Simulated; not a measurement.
# Simulated STM of H-type TaOSe, 2 layers, 3R stacking, part 2 of 3

Aim: Tersoff-Hamann images and vacuum spectra of H-type TaOSe, 2 layers, 3R stacking.

Plane-wave DFT, LDA, built-in PAW (the session's first sound run).

So far. Step 2 (Relaxation): The lattice constant a goes from 3.247 to 3.155 Å.

### 3. Images and spectra

This step: plane-wave DFT, LDA, built-in PAW; Tersoff-Hamann images.

In the Tersoff-Hamann model the current follows the density of the states between the Fermi level and the bias, at the tip's place. That density is a faint tail, so the mesh is dense, empty bands are added and converged tightly, and narrow windows give the spectrum.

The cell differs from the one that the last finished run ended in (c 49.765 → 25.437 Å).

File input.yaml:

```yaml
crystal:
  lattice:
    - [3.1548656152, 0.0, 0.0]
    - [-1.5774328076, 2.7321937683, 0.0]
    - [0.0, 0.0, 25.4365770565]
  atoms:
    - { symbol: Se, position: [0.3333333333, 0.6666666667, 0.3341644586], spin: 0.02 }
    - { symbol: Ta, position: [0.0, 0.0, 0.4046046721], spin: 0.11 }
    - { symbol: O, position: [0.3333333333, 0.6666666667, 0.4440048509], spin: 0.05 }
    - { symbol: Se, position: [0.6666666667, 0.3333333333, 0.5560195412], spin: 0.02 }
    - { symbol: Ta, position: [0.3333333333, 0.6666666667, 0.6266233574], spin: 0.11 }
    - { symbol: O, position: [0.6666666667, 0.3333333333, 0.6658355414], spin: 0.05 }
magnetization:
  spin_polarized: true
kpoints:
  mp_grid: { grid: [24, 24, 1] }
hamiltonian:
  xc: lda
scf:
  occupations: { method: fermi_dirac, width: 0.05 }
  convergence: { dr2_threshold: 1.0e-09 }
  n_extra_bands: 13
efield:
  axis: 3
  dipole_correction: true
  ramp_position: 0.97
  ramp_width: 0.06
output:
  band_densities:
    - { e_range: [-0.8, 0] }
    - { e_range: [-2.0, 0] }
    - { e_range: [-3.0, 0] }
    - { e_range: [0, 0.8] }
    - { e_range: [0, 2.0] }
    - { e_range: [0, 3.0] }
    - { e_range: [-3.0, -2.8] }
    - { e_range: [-2.8, -2.6] }
    - { e_range: [-2.6, -2.4] }
    - { e_range: [-2.4, -2.2] }
    - { e_range: [-2.2, -2.0] }
    - { e_range: [-2.0, -1.8] }
    - { e_range: [-1.8, -1.6] }
    - { e_range: [-1.6, -1.4] }
    - { e_range: [-1.4, -1.2] }
    - { e_range: [-1.2, -1.0] }
    - { e_range: [-1.0, -0.8] }
    - { e_range: [-0.8, -0.6] }
    - { e_range: [-0.6, -0.4] }
    - { e_range: [-0.4, -0.2] }
    - { e_range: [-0.2, 0.0] }
    - { e_range: [0.0, 0.2] }
    - { e_range: [0.2, 0.4] }
    - { e_range: [0.4, 0.6] }
    - { e_range: [0.6, 0.8] }
    - { e_range: [0.8, 1.0] }
    - { e_range: [1.0, 1.2] }
    - { e_range: [1.2, 1.4] }
    - { e_range: [1.4, 1.6] }
    - { e_range: [1.6, 1.8] }
    - { e_range: [1.8, 2.0] }
    - { e_range: [2.0, 2.2] }
    - { e_range: [2.2, 2.4] }
    - { e_range: [2.4, 2.6] }
    - { e_range: [2.6, 2.8] }
    - { e_range: [2.8, 3.0] }
  band_residual_tolerance: 0.0001
  dos: { projected: true, e_range: [-5, 4] }
  write_potential: true
  write_density: true
  volumetric_format: npy
```

Launch:

```
$ dft run input.yaml --threads 4 --pin off --max-ram 6144MiB --backend cpu --events-out ev --progress --plain --runs-dir out
```

Numbers of over 12 decimals in the logs are rounded to 6 here.

The program printed:

```text
[...]
Crystal: 6 atoms, lattice volume = 219.256 Å³
Basis set: ecut = 420 eV, 4249 PW (Γ)
Bands: 48, of which v1, the nominal top of the filled ones, is band 35 counted from 1 (34 counted from 0)
Symmetry: 6 space group operations
k-points: 61 of 576 (time reversal used)
[...]
Starting moments: Σ|m| = 0.36 μB on 6 of 6 sites
[...]
SCF iter   1: F=—  HF=-31240.707316 eV  |F-HF|=—  |Δ(HF+E_count)|=         —  Δρ=1.93e-2 (↑1.81e-2 ↓1.93e-2)  dr2=4.16e0  dr2_m=3.88e-3  M=0.144 μB ∫|m|=0.145 μB  β_m=0.50  ethr=3.10e-3  p=0.000 e·Å  D=1.49e-6 V/Å  ΔV_dip=-0.00 eV  dr2_dipole=6.62e-2  V_vac-E_F(+/−)=6.24/6.24 eV  ⟨swp⟩=9.5  Hψ=27632  notcnv=0  defer=45
[...]
efield: sawtooth ramp at fractional position 0.9700 (set: `efield.ramp_position`, or a place that a band, a saddle search or an elastic batch's reference lends), width 0.0600; the density the first Hamiltonian is built on has a dipole p = 0.000 e·Å; the dipole correction subtracts the counter field D = 1.49e-6 V/Å, which shifts the + side's vacuum level by -0.00 eV against the − side's; the planar-averaged density in the ramp window peaks in size at 1.3e-5 e/Å³
[...]
SCF iter   2: F=—  HF=-31243.341264 eV  |F-HF|=—  |Δ(HF+E_count)|=    2.63e0  Δρ=1.10e-2 (↑1.05e-2 ↓1.10e-2)  dr2=1.23e0  dr2_m=1.47e-3  M=0.120 μB ∫|m|=0.120 μB  β_m=0.47  ethr=3.10e-3  p=-0.011 e·Å  D=-9.43e-3 V/Å  ΔV_dip=0.24 eV  dr2_dipole=1.23e-2  V_vac-E_F(+/−)=5.90/5.66 eV  ⟨swp⟩=2.0  Hψ=9577  notcnv=0  defer=618
density mixer auto → msr1: a metal under ldos (density of states about μ 1.10 of a free-electron gas's, 18 screened modes)
SCF iter   3: F=—  HF=-31246.022422 eV  |F-HF|=—  |Δ(HF+E_count)|=    2.68e0  Δρ=5.19e-3 (↑5.19e-3 ↓5.10e-3)  dr2=1.08e-1  dr2_m=1.23e-5  M=0.114 μB ∫|m|=0.115 μB  β_m=0.63  ethr=1.76e-3  p=-0.013 e·Å  D=-1.10e-2 V/Å  ΔV_dip=0.28 eV  dr2_dipole=8.89e-5  V_vac-E_F(+/−)=5.53/5.25 eV  ⟨swp⟩=2.9  Hψ=9510  notcnv=0  defer=618
[...]
SCF iter  20: F=-31246.167632 eV  HF=-31246.167632 eV  |F-HF|=3.64e-11  |Δ(HF+E_count)|=  7.28e-12  Δρ=1.59e-8 (↑1.59e-8 ↓1.46e-8)  dr2=1.15e-11  dr2_m=2.02e-14  M=0.829 μB ∫|m|=0.834 μB  ethr=1.00e-12  p=-0.015 e·Å  D=-1.20e-2 V/Å  ΔV_dip=0.30 eV  dr2_dipole=3.34e-12  V_vac-E_F(+/−)=5.70/5.40 eV  ⟨swp⟩=2.2  Hψ=13631  notcnv=0
SCF 1 converged in 20 iterations: F = -31246.167632 eV  dr2 = 1.15e-11
[...]
at 2 of the mixer's solves, the last at iteration 8, it left a direction of its history that read negative out of its fit and stepped the other way along it
[...]
SCF converged after 20 iterations
Magnetization: 0.8291 μB (35.4146 up, 34.5854 down)
Absolute magnetization: 0.8326 μB (∫|ρ↑−ρ↓|, with the PAW one-centre terms)
[...]
Per-site moments (μB) at R_I (Å): [(0.019350, 1.053945), (0.114251, 0.857578), (0.048788, 0.857578), (0.021693, 1.055150), (0.121107, 0.856629), (0.052916, 0.856629)]
Free energy (F): -31246.167632 eV
[...]
Internal energy: -31246.118727 eV  (E = F + TS)
E sigma→0 (E₀):  -31246.143180 eV
Entropy (-TS):   -0.048906 eV (-8.151 meV/atom)
Fermi energy:    2.299850 eV
Dipole field:    D = -0.011983 V/Å  (p = -0.014519 e·Å, saw-weighted, corrected)
Work function:   Φ+ = 5.7016 eV   Φ− = 5.3968 eV
Levels:          The Fermi level and band energies are counted from a zero that moves with the ramp; work functions are not
[...]
--- Band table (eV; the first three rows and the last of 122) ---
  k-point 0 ↑: bands = [... 31 lower, 1.6930, 1.7026, 1.7026, 3.3487, 3.7608, 5.6415, 5.9918, 5.9918, ... 9 higher]
  k-point 1 ↑: bands = [... 31 lower, 1.5929, 1.6622, 1.6765, 3.3623, 3.7202, 5.5614, 5.8548, 5.9193, ... 9 higher]
  k-point 2 ↑: bands = [... 31 lower, 1.2962, 1.5813, 1.6027, 3.3492, 3.5737, 5.4655, 5.6484, 5.7072, ... 9 higher]
  k-point 60 ↓: bands = [... 31 lower, -1.4945, 0.2438, 0.2772, 2.3565, 2.3724, 4.6529, 4.7433, 6.2006, ... 9 higher]
--- Band densities, each state counted as filled ---
  window                                       electrons  max residual (eV)  cut levels
  e_range: [-0.8, 0]                 1.618056 + 0.746528             3.6e-6           0
  e_range: [-2, 0]                   3.112847 + 2.626736             3.6e-6           0
  e_range: [-3, 0]                   5.376736 + 4.494792             3.6e-6           0
  e_range: [0, 0.8]                  0.343750 + 1.225694             4.4e-5           0
  e_range: [0, 2]                    0.513889 + 1.437500             4.7e-5           0
  e_range: [0, 3]                    2.348958 + 3.095486             4.7e-5           0
  e_range: [-3, -2.8]                0.072917 + 0.083333             1.2e-6           0
  e_range: [-2.8, -2.6]              0.187500 + 0.145833             1.2e-6           0
  e_range: [-2.6, -2.4]              0.460069 + 0.376736             2.6e-6           0
  e_range: [-2.4, -2.2]              0.354167 + 0.375000             7.8e-7           0
  e_range: [-2.2, -2]                1.189236 + 0.887153             2.3e-6           0
  e_range: [-2, -1.8]                0.234375 + 0.619792             8.9e-7           0
  e_range: [-1.8, -1.6]              0.270833 + 0.187500             8.4e-7           0
  e_range: [-1.6, -1.4]              0.145833 + 0.218750             7.4e-7           0
  e_range: [-1.4, -1.2]              0.375000 + 0.291667             1.3e-6           0
  e_range: [-1.2, -1]                0.343750 + 0.354167             2.2e-6           0
  e_range: [-1, -0.8]                0.125000 + 0.208333             1.9e-6           0
  e_range: [-0.8, -0.6]              0.128472 + 0.114583             3.6e-6           0
  e_range: [-0.6, -0.4]              0.034722 + 0.069444             2.7e-6           0
  e_range: [-0.4, -0.2]              0.607639 + 0.020833             2.3e-6           0
  e_range: [-0.2, 0]                 0.847222 + 0.541667             2.3e-6           0
  e_range: [0, 0.2]                  0.114583 + 0.902778             8.4e-6           0
  e_range: [0.2, 0.4]                0.104167 + 0.135417             5.1e-6           0
  e_range: [0.4, 0.6]                0.083333 + 0.104167             2.8e-5           0
  e_range: [0.6, 0.8]                0.041667 + 0.083333             4.4e-5           0
  e_range: [0.8, 1]                  0.072917 + 0.041667             4.5e-5           0
  e_range: [1, 1.2]                  0.064236 + 0.083333             4.7e-5           0
  e_range: [1.2, 1.4]                0.020833 + 0.053819             1.3e-5           0
  e_range: [1.4, 1.6]                0.012153 + 0.020833             8.4e-6           0
  e_range: [1.6, 1.8]                0.000000 + 0.012153             4.3e-6           0
  e_range: [1.8, 2]                  0.000000 + 0.000000                  -           0
  e_range: [2, 2.2]                  0.003472 + 0.000000             1.0e-6           0
  e_range: [2.2, 2.4]                0.107639 + 0.024306             1.8e-5           0
  e_range: [2.4, 2.6]                0.218750 + 0.097222             3.3e-5           0
  e_range: [2.6, 2.8]                1.140625 + 0.718750             4.7e-5           0
  e_range: [2.8, 3]                  0.364583 + 0.817708             4.1e-5           0
```

It took 2.4 min on 4 threads of Arm Neoverse N1, shared host; peak memory 1.5 GiB; 9.2 min of CPU time.

Numbers from this step:

* energy at zero smearing: -31246.1432 eV
* total moment: 0.8291 μB
* site moments: 0.01935, 0.1143, 0.04879, 0.02169, 0.1211, 0.05292 μB
* work function, upper face: 5.702 eV
* work function, lower face: 5.397 eV
* dipole along the normal: -0.01452 e·Å
* decay constant at -0.8 V: 1.552 Å⁻¹
* decay constant at -2 V: 1.572 Å⁻¹
* decay constant at -3 V: 1.566 Å⁻¹
* decay constant at +0.8 V: 1.340 Å⁻¹
* decay constant at +2 V: 1.110 Å⁻¹
* decay constant at +3 V: 1.155 Å⁻¹
* step between the vacuum levels: 0.3048 eV

Tip height over the top atom over a1 and a2. Constant current at the density 2.129e-07 e/Å^3, sample bias +0.8 V.

Ten even steps from '0' (3.954 Å) to '9' (4.031 Å):
```
777666554444444455666777
776655444333334445566777
766554332222223345566777
765543221111122345567777
665432211001122345667777
654322100000122345677777
654321000000123456677776
544211000001124456777776
543210000001234567788776
543210000012345677888776
543211001123456788888876
543211111234567888988876
543222222345678899998876
544322234456788999998876
544333344567889999998876
554444455678899999998876
655555566778899999988776
665556667788999999988776
666666777888899998888777
766677777888888888887777
777777777778888887777777
777777777777777777777777
777777766666666666677777
777776665555555556667777
```
Columns: a1 from 0 to 0.958; rows upwards: a2 from 0 to 0.958.

Tip height over the top atom over a1 and a2. Constant current at the density 5.541e-05 e/Å^3, sample bias +2 V.

Values in Å, 12 rows by 16 columns, each cell a mean:
```
2.42 2.42 2.43 2.44 2.45 2.46 2.47 2.48 2.48 2.47 2.46 2.45 2.44 2.43 2.42 2.42
2.43 2.43 2.43 2.42 2.42 2.42 2.43 2.43 2.43 2.42 2.42 2.43 2.43 2.43 2.44 2.44
2.46 2.44 2.42 2.41 2.40 2.39 2.39 2.39 2.40 2.41 2.43 2.44 2.46 2.47 2.47 2.47
2.48 2.46 2.43 2.41 2.39 2.38 2.38 2.39 2.41 2.44 2.47 2.49 2.51 2.52 2.51 2.50
2.50 2.47 2.43 2.40 2.39 2.38 2.40 2.42 2.46 2.49 2.52 2.55 2.56 2.56 2.55 2.53
2.51 2.47 2.43 2.41 2.39 2.40 2.43 2.47 2.51 2.55 2.58 2.60 2.60 2.60 2.58 2.55
2.50 2.47 2.43 2.41 2.42 2.44 2.48 2.52 2.56 2.59 2.62 2.63 2.63 2.61 2.58 2.55
2.49 2.45 2.43 2.42 2.44 2.48 2.52 2.56 2.60 2.62 2.64 2.64 2.63 2.61 2.57 2.54
2.47 2.44 2.43 2.44 2.47 2.51 2.55 2.58 2.62 2.63 2.64 2.63 2.61 2.59 2.55 2.51
2.44 2.43 2.43 2.45 2.49 2.52 2.56 2.59 2.61 2.62 2.61 2.60 2.58 2.55 2.51 2.47
2.42 2.42 2.43 2.46 2.49 2.52 2.55 2.57 2.58 2.58 2.57 2.56 2.53 2.50 2.47 2.44
2.41 2.42 2.43 2.45 2.48 2.50 2.52 2.53 2.53 2.53 2.52 2.50 2.47 2.45 2.43 2.42
```
Columns: a1 from 0 to 0.958; rows upwards: a2 from 0 to 0.958.

Tip height over the top atom over a1 and a2. Constant current at the density 2.545e-05 e/Å^3, sample bias -0.8 V, tip polarisation 0.4 along the up spin.

Ten even steps from '0' (2.43 Å) to '9' (2.54 Å):
```
000123456777777654321000
001234566778776654321000
112234567888876543221100
123345678888876543321111
234456788998876544322222
345567889998876554332223
456678899998876654433334
566788999998876655544455
677889999998877666555566
777889999988777766666667
778888888888777777777777
777888888877778888888887
777777777777788899998887
776666666777888999998887
666555566677889999998877
555444555667899999998766
444334445667899999987665
333233345567899999876554
222222334567899998765433
111112234567888887654322
100112234567888876543221
000012235667888766532210
000012345677777765432100
000112345677777654321100
```
Columns: a1 from 0 to 0.958; rows upwards: a2 from 0 to 0.958.

Tip height over the top atom over a1 and a2. Constant current at the density 7.933e-07 e/Å^3, sample bias -3 V, tip polarisation 0.4 along the up spin.

Ten even steps from '0' (3.95 Å) to '9' (4.06 Å):
```
222333333444444333333222
222222333333333332222222
332222222222222222223333
332222111111111222233333
332221110000111222333333
333211000000011233344444
433211000000112334455554
433210000000123345556555
443210000001234456666665
443210000012344567777765
543210000123456677887766
543211011234567788888776
543211112345677899998776
443211123446778999998776
433222233456789999998765
433222334567899999998765
432222345677899999987765
332223345678899999887654
332233455678899998876554
332333456677888887766543
322333455677777777655433
222333455666777666554333
222333445556666555443332
222333344445554444333322
```
Columns: a1 from 0 to 0.958; rows upwards: a2 from 0 to 0.958.

Density over a1 and a2. Constant height 4 Å over the top atom, sample bias -2 V.

Ten even steps from '0' (2.47 × 1e-7 e/Å³) to '9' (3.08 × 1e-7 e/Å³):
```
999887655444444556788999
998876544333334456788999
988765433222233456788999
887654322111223456788999
876543211001123456788888
765432100000123456788888
654321000000123456788887
654321000001234567788877
543210000001234567888876
543210000012345678888876
543211001123456778888776
543221112234567788988776
543322223345677889988776
544333334456778999998776
554444445567789999998776
655555556677889999988776
666666667788899999988877
777777777888999999988877
888888888888889988888888
888888888888888888888888
999998888887777778888889
999998887777777777788899
999998877666666667788999
999988766555555566788999
```
Columns: a1 from 0 to 0.958; rows upwards: a2 from 0 to 0.958.

Table of local density of states 4 A over the top atom by energy, zero at the Fermi level; values in e/(Å³ eV):

| energy (eV) | mean over the cell | over O (atom 6) | over Ta (atom 5) |
| --- | --- | --- | --- |
| -2.90 | 4.0e-8 | 4.6e-8 | 3.8e-8 |
| -2.70 | 8.6e-8 | 1.1e-7 | 7.6e-8 |
| -2.50 | 1.0e-6 | 1.1e-6 | 9.6e-7 |
| -2.30 | 4.7e-7 | 6.1e-7 | 3.9e-7 |
| -2.10 | 8.6e-7 | 1.3e-6 | 6.2e-7 |
| -1.90 | 2.5e-7 | 4.5e-7 | 1.5e-7 |
| -1.70 | 5.5e-8 | 6.8e-8 | 5.2e-8 |
| -1.50 | 4.0e-8 | 4.1e-8 | 4.3e-8 |
| -1.30 | 4.5e-8 | 4.9e-8 | 4.3e-8 |
| -1.10 | 2.4e-8 | 2.2e-8 | 2.5e-8 |
| -0.90 | 1.2e-8 | 1.1e-8 | 1.2e-8 |
| -0.70 | 4.7e-9 | 4.4e-9 | 4.5e-9 |
| -0.50 | 2.6e-8 | 2.5e-8 | 1.8e-8 |
| -0.30 | 3.6e-7 | 3.3e-7 | 3.1e-7 |
| -0.10 | 6.2e-7 | 5.4e-7 | 5.8e-7 |
| 0.10 | 3.5e-7 | 2.9e-7 | 3.9e-7 |
| 0.30 | 1.3e-7 | 1.6e-7 | 9.3e-8 |
| 0.50 | 2.3e-7 | 3.0e-7 | 1.7e-7 |
| 0.70 | 3.5e-7 | 4.1e-7 | 2.9e-7 |
| 0.90 | 1.0e-6 | 1.1e-6 | 9.7e-7 |
| 1.10 | 3.0e-6 | 3.2e-6 | 2.9e-6 |
| 1.30 | 2.6e-6 | 2.8e-6 | 2.6e-6 |
| 1.50 | 1.1e-6 | 1.2e-6 | 1.1e-6 |
| 1.70 | 6.1e-7 | 6.3e-7 | 6.0e-7 |
| 1.90 | 0 | 0 | 0 |
| 2.10 | 3.9e-12 | -2.3e-22 | -3.5e-20 |
| 2.30 | 1.4e-7 | 1.2e-9 | 3.7e-7 |
| 2.50 | 4.9e-7 | 1.5e-8 | 1.2e-6 |
| 2.70 | 2.4e-6 | 9.7e-7 | 4.1e-6 |
| 2.90 | 3.5e-6 | 2.1e-6 | 4.9e-6 |

Spin polarisation of the vacuum states at 4 A against energy, zero at the Fermi level:

| energy (eV) | mean over the cell | over O (atom 6) | over Ta (atom 5) |
| --- | --- | --- | --- |
| -2.90 | -0.350 | -0.324 | -0.369 |
| -2.70 | 0.160 | 0.166 | 0.155 |
| -2.30 | -0.419 | -0.317 | -0.515 |
| -2.10 | 0.0376 | 0.0816 | -0.00882 |
| -1.70 | -0.0337 | -0.0349 | -0.0466 |
| -1.50 | -0.177 | -0.230 | -0.145 |
| -1.30 | 0.0550 | 0.0565 | 0.0346 |
| -0.90 | -0.387 | -0.381 | -0.398 |
| -0.70 | -0.138 | -0.128 | -0.144 |
| -0.50 | 0.968 | 0.970 | 0.957 |
| -0.10 | -0.195 | -0.266 | -0.0730 |
| 0.10 | -0.749 | -0.625 | -0.837 |
| 0.50 | 0.279 | 0.266 | 0.338 |
| 0.70 | 0.0757 | 0.0324 | 0.136 |
| 0.90 | 0.680 | 0.666 | 0.696 |
| 1.30 | -0.615 | -0.612 | -0.619 |
| 1.50 | -0.126 | -0.133 | -0.120 |
| 1.70 | -1 | -1 | -1 |
| 2.10 | 1 | - | - |
| 2.30 | 0.896 | 0.881 | 0.893 |
| 2.70 | 0.394 | 0.696 | 0.271 |
| 2.90 | -0.285 | -0.244 | -0.302 |

States from -3 to 0 eV. Planar mean of the window's density against height over the top atom:

| height over the top atom (Å) | planar mean of the window's density (e/Å³) |
| --- | --- |
| 1.50 | 0.00222 |
| 1.75 | 9.9e-4 |
| 2.00 | 4.4e-4 |
| 2.25 | 2.0e-4 |
| 2.50 | 9.0e-5 |
| 2.75 | 4.1e-5 |
| 3.00 | 1.8e-5 |
| 3.25 | 8.3e-6 |
| 3.50 | 3.8e-6 |
| 3.75 | 1.7e-6 |
| 4.00 | 7.8e-7 |
| 4.25 | 3.6e-7 |
| 4.50 | 1.6e-7 |
| 4.75 | 7.6e-8 |
| 5.00 | 3.5e-8 |
| 5.25 | 1.6e-8 |
| 5.50 | 7.5e-9 |
| 5.75 | 3.5e-9 |
| 6.00 | 1.6e-9 |
| 6.25 | 7.6e-10 |
| 6.50 | 3.6e-10 |
| 6.75 | 1.7e-10 |
| 7.00 | 7.6e-11 |

Projected DOS per atom over height of the atomic layer and energy from the Fermi level. Layers: Se Ta O Se Ta O from below.

Ten even steps from '_' (0.00 states/eV) to '@' (2.81 states/eV), each cell a mean:
```
--@@..--@@..
..--__..--__
::++__::**__
..++__..==__
____________
____________
____________
____________
__..____..__
__++..__++..
__--____--__
__..____..__
--::__--::__
::..__::..__
**::::##::::
++....==....
..____..____
::____::____
..____..____
..____..____
::__::::__::
..__::..__==
```
Columns: height of the atomic layer (Å) from 8.5 to 16.9 (not evenly spaced); rows upwards: energy from the Fermi level (eV) from -4.97 to 3.92.

Site moment by atom:

| atom | site moment (μB) |
| --- | --- |
| Se1 | 0.019 |
| Ta2 | 0.114 |
| O3 | 0.049 |
| Se4 | 0.022 |
| Ta5 | 0.121 |
| O6 | 0.053 |

Spin density in the ca plane at fractional y = 0.667, with atoms of Se and O and Ta within 0.2 Å of it.

Ten even steps from '0' (-0.002 e/Å³) to '9' (0.061 e/Å³), each cell a mean:
```
00000000000000000013673100000001001332100000
00000000000000000013673100000001001232000000
00000000000000000012442100000000001364110000
00000000000000011001111221000000012486211000
00000000000000000000004972000000125643331000
00000000000000000000004982000000126643431000
00000000000000011001111331000000012486221000
00000000000000010012431100000000001464110000
```
Columns run along c (16.0 Å, from fractional 0.11 to 0.74 of the cell), rows up along a (3.2 Å). Atoms in or near the plane, at fractional coordinates: Se at (0.33, 0.33), O at (0.44, 0.33), Ta at (0.63, 0.33).

Band density in the ca plane at fractional y = 0.667, with atoms of Se and O and Ta within 0.2 Å of it.

Ten even steps from '0' (-0.01 Å⁻³) to '9' (0.19 Å⁻³), each cell a mean:
```
00000000000000000001111355211000011111222210
00000000000000000001111355211000011111122110
00000000000000000011111233111000011111234311
00000000000000000012221111122100001111246421
00000000000000000010011001587210000112554333
00000000000000000010011001697210000112653343
00000000000000000012221111232100001111246422
00000000000000000011111232111100001111235311
```
Columns run along c (16.0 Å, from fractional 0.05 to 0.68 of the cell), rows up along a (3.2 Å). Atoms in or near the plane, at fractional coordinates: Se at (0.33, 0.33), O at (0.44, 0.33), Ta at (0.63, 0.33).

Band density in the ca plane at fractional y = 0.667, with atoms of Se and O and Ta within 0.2 Å of it.

Ten even steps from '0' (-0.10 Å⁻³) to '9' (0.29 Å⁻³), each cell a mean:
```
22222222222222333444564322223345554443322222
22222222222222333344564322223345554443322222
22222222222223455554543332222345555554332222
22222222222233567654333443222233445676533222
22222222222234521443236985322223346656643222
22222222222234510443236995322223346655643222
22222222222234567654333443222233445677533222
22222222222223456554443332222344555554332222
```
Columns run along c (16.0 Å, from fractional 0.11 to 0.74 of the cell), rows up along a (3.2 Å). Atoms in or near the plane, at fractional coordinates: Se at (0.33, 0.33), O at (0.44, 0.33), Ta at (0.63, 0.33).

By hand: a state at energy E under a flat barrier decays with κ = 0.512 √(barrier in eV) Å⁻¹. For the window at +0.8 V the mean barrier is 5.70 − (+0.40) = 5.30 eV, so κ = 1.18 Å⁻¹ for states at the zone centre; the fit gives 1.34 Å⁻¹. It is larger, as for states with momentum along the surface, which decay faster.

Over the biases and setpoints the corrugation runs from 0.049 to 0.36 Å.

[end of part 2 of 3]

[Logs are printed without paths, hosts, clocks, repeated set-up lines and the standing remarks that a program may print on its own settings, such as how far it seeks lower states.]

[Hosts, paths, dates, database ids (printed as entryN), source tags and the programs' standing remarks are cut or masked in the printed files.]
